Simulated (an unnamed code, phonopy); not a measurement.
```cif
data_sibi
_symmetry_space_group_name_H-M 'Fm-3m'
_symmetry_Int_Tables_number 225
_cell_length_a 5.7979
_cell_length_b 5.7979
_cell_length_c 5.7979
_cell_angle_alpha 90.000
_cell_angle_beta 90.000
_cell_angle_gamma 90.000
_cell_volume 194.90
loop_
_atom_site_label
_atom_site_type_symbol
_atom_site_symmetry_multiplicity
_atom_site_Wyckoff_symbol
_atom_site_fract_x
_atom_site_fract_y
_atom_site_fract_z
_atom_site_occupancy
Si1 Si 4 a 0.00000 0.00000 0.00000 1
Bi1 Bi 4 b 0.50000 0.00000 0.00000 1
_calc_subject 'Quasi-harmonic thermodynamics of SiBi (hypothetical, Fm-3m)'
_calc_method 'DFT PBEsol, scalar-relativistic, plane waves, PAW'
_calc_program 'unnamed code and phonopy 4.10.0'
_calc_settings_of_one_run 'cutoff 487.2 eV, 12×12×12 k-mesh, Methfessel-Paxton occupations, smearing width 0.2 eV, highest temperature 800 K, 4×4×4 q-mesh'
_calc_cost '7 runs, 67 min in all on 4 threads of Arm Neoverse V1, shared host (the runs of this entry)'
_calc_notes 'The structure was built from a prototype and need not be the compound’s stable phase. The program’s warnings: thermal expansion settings. Between 298.15 and 800 K the bulk modulus falls by 49 % and the Grüneisen parameter grows; in this range the quasi-harmonic approximation, which lacks anharmonicity at fixed volume, tends to overshoot. C_P at room temperature is 102 % of the classical 3R an atom; C_V is 98 %, and the rest is expansion work. In this metal the study includes the electrons’ free energy, which adds a term that grows with temperature, so the heat capacities need not level off at 3R.'
_calc_settings_of_these_figures 'PBEsol, 487.2 eV, k 12×12×12, q 4×4×4'
_calc_volume_expansion_coefficient_at_298_k '62.08 1e-6/K'
_calc_c_p_at_298_k '25.45 J/mol-atom/K'
_calc_entropy_at_298_k '43.57 J/mol-atom/K'
_calc_isothermal_bulk_modulus_at_298_k '59.49 GPa'
_calc_grueneisen_parameter_at_298_k '2.258'
_calc_volume_at_298_k '24.80 Å³/atom'
_calc_principal_linear_expansion_coefficients_at_298_k '20.69, 20.69, 20.69 1e-6/K'
```

[Logs are printed without paths, hosts, clocks, repeated set-up lines and the standing remarks that a program may print on its own settings, such as how far it seeks lower states.]

[Hosts, paths, dates, database ids (printed as entryN), source tags and the programs' standing remarks are cut or masked in the printed files.]

[A step with changed settings may run another functional than the one named; its input shows which.]
